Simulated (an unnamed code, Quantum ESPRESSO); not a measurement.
# hBN, 3×3 cell, one N vacancy: simulated STM images, part 5 of 5

Aim: filled- and empty-state images of hBN, 3×3 cell, one N vacancy in the Tersoff-Hamann picture.

Quantum ESPRESSO 7.5; plane-wave DFT, PBE, GBRV ultrasoft pseudopotentials; geometry and cross-check by the unnamed code with PAW datasets.

So far. Step 2 (Relaxation with the unnamed code): The relaxation lowers the energy by 11 meV an atom. Step 4 (Potential by pp.x): The vacuum is flat to 0.1 meV/Å, so its level is well defined. Inside the slab the curve depends on the local part of the pseudopotentials; only the vacuum level has a meaning of its own.

### Step 10. Ground state, with mixing_mode = plain, mixing_beta = 0.7, electron_maxstep = 100 and nosym = True

How much does a setting matter? One run is repeated with a change.

Level of this step: plane-wave DFT, PBE, GBRV ultrasoft pseudopotentials (Quantum ESPRESSO 7.5).

scf.w0.in reads:

```
&control
  prefix = 'scf.w0'
  outdir = './out'
  pseudo_dir = './pseudo'
  calculation = 'scf'
  tprnfor = .true.
/
&system
  ibrav = 0
  nat = 17
  ntyp = 2
  ecutwfc = 40
  ecutrho = 200
  occupations = 'smearing'
  smearing = 'gaussian'
  degauss = 0.01
  nosym = .true.
  nspin = 2
  starting_magnetization(1) = 0.17
/
&electrons
  conv_thr = 1e-07
  mixing_beta = 0.7
  electron_maxstep = 100
  mixing_mode = 'plain'
/
ATOMIC_SPECIES
  N   14.0070  n_pbe_v1.2.uspp.F.UPF
  B   10.8100  b_pbe_v1.4.uspp.F.UPF
CELL_PARAMETERS angstrom
  7.53600000000000 0.00000000000000 0.00000000000000
  -3.76800000000000 6.52636744290000 0.00000000000000
  0.00000000000000 0.00000000000000 15.00000000000000
ATOMIC_POSITIONS crystal
  N   0.223405695768 0.440714598894 0.500000000000
  N   0.223405685376 0.782691143641 0.500000000000
  N   0.550642219791 0.109927690128 0.500000000000
  N   0.550642254332 0.440714584287 0.500000000000
  N   0.555555569475 0.777777801475 0.500000000000
  N   0.892618750164 0.109927671732 0.500000000000
  N   0.888888894055 0.444444467267 0.500000000000
  N   0.892618789604 0.782691120252 0.500000000000
  B   0.116916135296 0.216417122737 0.500000000000
  B   0.111548024783 0.555774001588 0.500000000000
  B   0.116916204531 0.900499068130 0.500000000000
  B   0.432834332790 0.216417148178 0.500000000000
  B   0.444810826211 0.556288294959 0.500000000000
  B   0.444810819983 0.888522466392 0.500000000000
  B   0.777559286445 0.221785260457 0.500000000000
  B   0.777559320195 0.555773996825 0.500000000000
  B   0.777044969001 0.888522451959 0.500000000000
K_POINTS automatic
  4 4 1 0 0 0
```

Started as:

```console
> OMP_NUM_THREADS=1 mpirun -n 4 pw.x -nk 1 -in scf.w0.in > scf.w0.out
```

What it wrote:

```text
[banner, memory and clock lines left out]
Program PWSCF v.7.5 starts
[citation notice left out]

[...]
bravais-lattice index     =            0
     lattice parameter (alat)  =      14.2410  a.u.
     unit-cell volume          =    4978.5202 (a.u.)^3
     number of atoms/cell      =           17
     number of atomic types    =            2
     number of electrons       =        67.00
     number of Kohn-Sham states=           41
     kinetic-energy cutoff     =      40.0000  Ry
     charge density cutoff     =     200.0000  Ry
     scf convergence threshold =      1.0E-07
     mixing beta               =       0.7000
     number of iterations used =            8  plain     mixing
     Exchange-correlation=  SLA  PW   PBX  PBC
                           (   1   4   3   4   0   0   0)

[...]
PseudoPot. # 1 for N  read from file:
     ./pseudo/n_pbe_v1.2.uspp.F.UPF
     Pseudo is Ultrasoft + core correction, Zval =  5.0
     Generated by new atomic code, or converted to UPF format
     Using radial grid of  729 points,  4 beta functions with:
                l(1) =   0
                l(2) =   0
                l(3) =   1
                l(4) =   1
     Q(r) pseudized with  8 coefficients,  rinner =    0.900   0.900   0.900

     PseudoPot. # 2 for B  read from file:
     ./pseudo/b_pbe_v1.4.uspp.F.UPF
     Pseudo is Ultrasoft + core correction, Zval =  3.0
     Generated by new atomic code, or converted to UPF format
     Using radial grid of  781 points,  4 beta functions with:
                l(1) =   0
                l(2) =   0
                l(3) =   1
                l(4) =   1
     Q(r) pseudized with  8 coefficients,  rinner =    1.100   1.100   1.100

     atomic species   valence    mass     pseudopotential
     N                 5.00    14.00700     N ( 1.00)
     B                 3.00    10.81000     B ( 1.00)

     Starting magnetic structure
     atomic species   magnetization
     N               0.170
     B               0.000

     No symmetry found

[...]
number of k points=    10  Gaussian smearing, width (Ry)=  0.0100
[...]
Dense  grid:   237697 G-vectors     FFT dimensions: (  72,  72, 128)

     Smooth grid:   170263 G-vectors     FFT dimensions: (  60,  60, 120)

     Generating pointlists ...
     new r_m :   0.0791 (alat units)  1.1267 (a.u.) for type    1
     new r_m :   0.0791 (alat units)  1.1267 (a.u.) for type    2

     Initial potential from superposition of free atoms

     starting charge      66.9974, renormalised to      67.0000

     negative rho (up, down):  1.376E-04 9.860E-05
     Starting wfcs are   68 randomized atomic wfcs

     Self-consistent Calculation

     iteration #  1     ecut=    40.00 Ry     beta= 0.70
     Davidson diagonalization with overlap
     ethr =  1.00E-02,  avg # of iterations =  2.0

     negative rho (up, down):  3.963E-04 3.973E-04

     total energy              =    -218.49829236 Ry
     estimated scf accuracy    <       3.36261023 Ry

     total magnetization       =     0.55 Bohr mag/cell
     absolute magnetization    =     1.32 Bohr mag/cell

     iteration #  2     ecut=    40.00 Ry     beta= 0.70
[...]
negative rho (up, down):  5.432E-04 5.335E-04

[...]
total energy              =    -219.30288445 Ry
     estimated scf accuracy    <       2.34251706 Ry

     total magnetization       =     0.35 Bohr mag/cell
     absolute magnetization    =     0.74 Bohr mag/cell

     iteration #  3     ecut=    40.00 Ry     beta= 0.70
[...]
negative rho (up, down):  6.423E-04 6.486E-04

[...]
total energy              =    -219.72867468 Ry
     estimated scf accuracy    <       0.10488840 Ry

     total magnetization       =     0.51 Bohr mag/cell
     absolute magnetization    =     0.72 Bohr mag/cell

     iteration #  4     ecut=    40.00 Ry     beta= 0.70
[...]
negative rho (up, down):  6.948E-04 7.341E-04

[...]
total energy              =    -219.77529333 Ry
     estimated scf accuracy    <       0.02749864 Ry

     total magnetization       =     0.65 Bohr mag/cell
     absolute magnetization    =     0.76 Bohr mag/cell

     iteration #  5     ecut=    40.00 Ry     beta= 0.70
[...]
negative rho (up, down):  7.028E-04 7.663E-04

[...]
total energy              =    -219.77894726 Ry
     estimated scf accuracy    <       0.00386300 Ry

     total magnetization       =     0.79 Bohr mag/cell
     absolute magnetization    =     0.85 Bohr mag/cell

     iteration #  6     ecut=    40.00 Ry     beta= 0.70
[...]
c_bands:  1 eigenvalues not converged
     c_bands:  1 eigenvalues not converged
     c_bands:  1 eigenvalues not converged
[...]
negative rho (up, down):  6.971E-04 7.894E-04

[...]
total energy              =    -219.78072687 Ry
     estimated scf accuracy    <       0.00057617 Ry

     total magnetization       =     0.88 Bohr mag/cell
     absolute magnetization    =     0.92 Bohr mag/cell

[...]
iteration # 10     ecut=    40.00 Ry     beta= 0.70
[...]
negative rho (up, down):  6.904E-04 8.121E-04

[...]
total energy              =    -219.78158543 Ry
     estimated scf accuracy    <       0.00001075 Ry

     total magnetization       =     0.98 Bohr mag/cell
     absolute magnetization    =     1.10 Bohr mag/cell

     iteration # 11     ecut=    40.00 Ry     beta= 0.70
[...]
negative rho (up, down):  6.907E-04 8.117E-04

[...]
total energy              =    -219.78158715 Ry
     estimated scf accuracy    <       0.00000043 Ry

     total magnetization       =     0.98 Bohr mag/cell
     absolute magnetization    =     1.10 Bohr mag/cell

     iteration # 12     ecut=    40.00 Ry     beta= 0.70
[...]
negative rho (up, down):  6.908E-04 8.115E-04

[...]
total energy              =    -219.78158746 Ry
     estimated scf accuracy    <       0.00000017 Ry

     total magnetization       =     0.98 Bohr mag/cell
     absolute magnetization    =     1.10 Bohr mag/cell

     iteration # 13     ecut=    40.00 Ry     beta= 0.70
[...]
negative rho (up, down):  6.908E-04 8.113E-04

     Magnetic moment per site  (integrated on atomic sphere of radius R)
     atom   1 (R=0.079)  charge=  2.8229  magn= -0.0048
     atom   2 (R=0.079)  charge=  2.8228  magn= -0.0048
     atom   3 (R=0.079)  charge=  2.8229  magn= -0.0048
     atom   4 (R=0.079)  charge=  2.8229  magn= -0.0048
     atom   5 (R=0.079)  charge=  2.8572  magn= -0.0005
     atom   6 (R=0.079)  charge=  2.8229  magn= -0.0048
     atom   7 (R=0.079)  charge=  2.8483  magn=  0.0039
     atom   8 (R=0.079)  charge=  2.8228  magn= -0.0048
     atom   9 (R=0.079)  charge=  0.7663  magn=  0.0459
     atom  10 (R=0.079)  charge=  0.8461  magn=  0.0054
     atom  11 (R=0.079)  charge=  0.7662  magn=  0.0458
     atom  12 (R=0.079)  charge=  0.7663  magn=  0.0459
     atom  13 (R=0.079)  charge=  0.8870  magn=  0.0179
     atom  14 (R=0.079)  charge=  0.8870  magn=  0.0179
     atom  15 (R=0.079)  charge=  0.8461  magn=  0.0054
     atom  16 (R=0.079)  charge=  0.8461  magn=  0.0054
     atom  17 (R=0.079)  charge=  0.8870  magn=  0.0179

[...]
End of self-consistent calculation

 ------ SPIN UP ------------

          k = 0.0000 0.0000 0.0000 ( 21267 PWs)   bands (ev):

   -21.2255 -19.5208 -19.5177 -19.5177 -19.4053 -19.4052 -18.4299 -17.7317
   -11.9783 -11.5464 -11.5464 -10.9001 -10.9001 -10.7517 -10.6544 -10.6543
    -9.5853  -9.5853  -8.8184  -7.5001  -7.3912  -7.3911  -7.1975  -6.4356
    -6.4356  -6.4141  -6.2968  -6.2967  -6.2192  -5.8226  -5.8226  -5.0439
    -3.8177  -0.7031   0.7251   0.7251   0.9700   0.9701   1.0795   1.9624
     2.3342

          k = 0.0000 0.2887 0.0000 ( 21273 PWs)   bands (ev):

   -21.1084 -20.1487 -19.7831 -19.5379 -18.9739 -18.8154 -18.3912 -17.9284
   -12.3370 -11.8443 -11.7238 -11.5128 -11.1014 -10.2715 -10.1400  -9.9461
    -9.2056  -9.0411  -8.6529  -7.9693  -7.7813  -7.4542  -7.3289  -7.1332
    -6.8119  -6.5156  -6.4885  -5.9444  -5.6824  -5.6804  -5.4359  -4.8432
    -4.1334  -0.9497   0.5026   0.8159   0.9469   1.0495   1.3450   1.7542
     2.1598

[...]
the Fermi energy is    -0.6164 ev

!    total energy              =    -219.78158748 Ry
     estimated scf accuracy    <       0.00000004 Ry
     smearing contrib. (-TS)   =      -0.00031657 Ry
     internal energy E=F+TS    =    -219.78127091 Ry

     The total energy is F=E-TS. E is the sum of the following terms:
     one-electron contribution =   -1214.51578276 Ry
     hartree contribution      =     620.73389311 Ry
     xc contribution           =     -69.97084628 Ry
     ewald contribution        =     443.97146502 Ry

     total magnetization       =     0.98 Bohr mag/cell
     absolute magnetization    =     1.10 Bohr mag/cell

     convergence has been achieved in  13 iterations

     negative rho (up, down):  6.908E-04 8.113E-04

     Forces acting on atoms (cartesian axes, Ry/au):

     atom    1 type  1   force =    -0.00003050    0.00001200   -0.00000001
     atom    2 type  1   force =    -0.00001273   -0.00002264    0.00000000
     atom    3 type  1   force =     0.00001387    0.00001442    0.00000000
     atom    4 type  1   force =     0.00003794    0.00000756   -0.00000002
     atom    5 type  1   force =    -0.00000309    0.00000308   -0.00000001
     atom    6 type  1   force =    -0.00002454    0.00001337    0.00000001
     atom    7 type  1   force =    -0.00000630    0.00000781   -0.00000004
     atom    8 type  1   force =     0.00001827   -0.00002693   -0.00000002
     atom    9 type  2   force =    -0.00019539    0.00011428    0.00000001
     atom   10 type  2   force =     0.00004336    0.00003276    0.00000001
     atom   11 type  2   force =    -0.00000112   -0.00024422    0.00000003
     atom   12 type  2   force =     0.00020370    0.00011794   -0.00000001
     atom   13 type  2   force =     0.00000218    0.00008800    0.00000000
     atom   14 type  2   force =     0.00007237   -0.00004433    0.00000001
     atom   15 type  2   force =    -0.00000489   -0.00005498    0.00000002
     atom   16 type  2   force =    -0.00004171    0.00002929    0.00000001
     atom   17 type  2   force =    -0.00007142   -0.00004740    0.00000001

     Total force =     0.000450     Total SCF correction =     0.000291
     SCF correction compared to forces is large: reduce conv_thr to get better values

[...]
```

Hardware: 4 MPI ranks of Arm Neoverse V2, shared host.

Beside the run it was changed from:

| quantity | this run | unchanged run | difference |
| --- | --- | --- | --- |
| free energy (eV) | -2990.281 | -2990.281 | 4.1e-7 |
| SCF iterations | 13 | 15 |  |

The free energy moves by +2.4e-05 meV an atom.

### Step 11. What came out

| Property | Result |
| --- | --- |
| corrugation, -1 to 0 eV, current set at 3.5 Å | 2.77 Å |
| corrugation, 0 to 1 eV, current set at 3.5 Å | 2.21 Å |
| corrugation, -0.4 to 0.4 eV, current set at 3.5 Å | 2.83 Å |

**Reading.** The largest range of heights, 2.83 Å, belongs to the window -0.4 to 0.4 eV. For filled states (-1 to 0 eV) the brightest point lies 1.4 Å, in the plane, from a top B atom, and the map's contrast (largest over least) is 3056. For empty states (0 to 1 eV) the brightest point lies 1.4 Å, in the plane, from a top B atom, and the map's contrast (largest over least) is 50. A free electron at the Fermi level would decay with κ = 0.512 √2.90 = 0.87 1/Å; the first window decays with 1.08 1/Å, as deeper states and momentum along the surface both add to κ. Corrugations from the two codes differ by at most 0.06 Å. The images are Tersoff-Hamann maps for an s-wave tip at heights below those of a real microscope, with no tip-induced band bending. The Fermi level lies inside the gap, where the smearing puts it; windows count from there.

[Logs are printed without paths, hosts, clocks, repeated set-up lines and the standing remarks that a program may print on its own settings, such as how far it seeks lower states.]

[Hosts, paths, dates, database ids (printed as entryN), source tags and the programs' standing remarks are cut or masked in the printed files.]

[Maps of the electrostatic potential energy from the unnamed code leave out the sawtooth potential of an applied field or a dipole correction, so their vacuum need not be flat; planar profiles and work functions include it.]
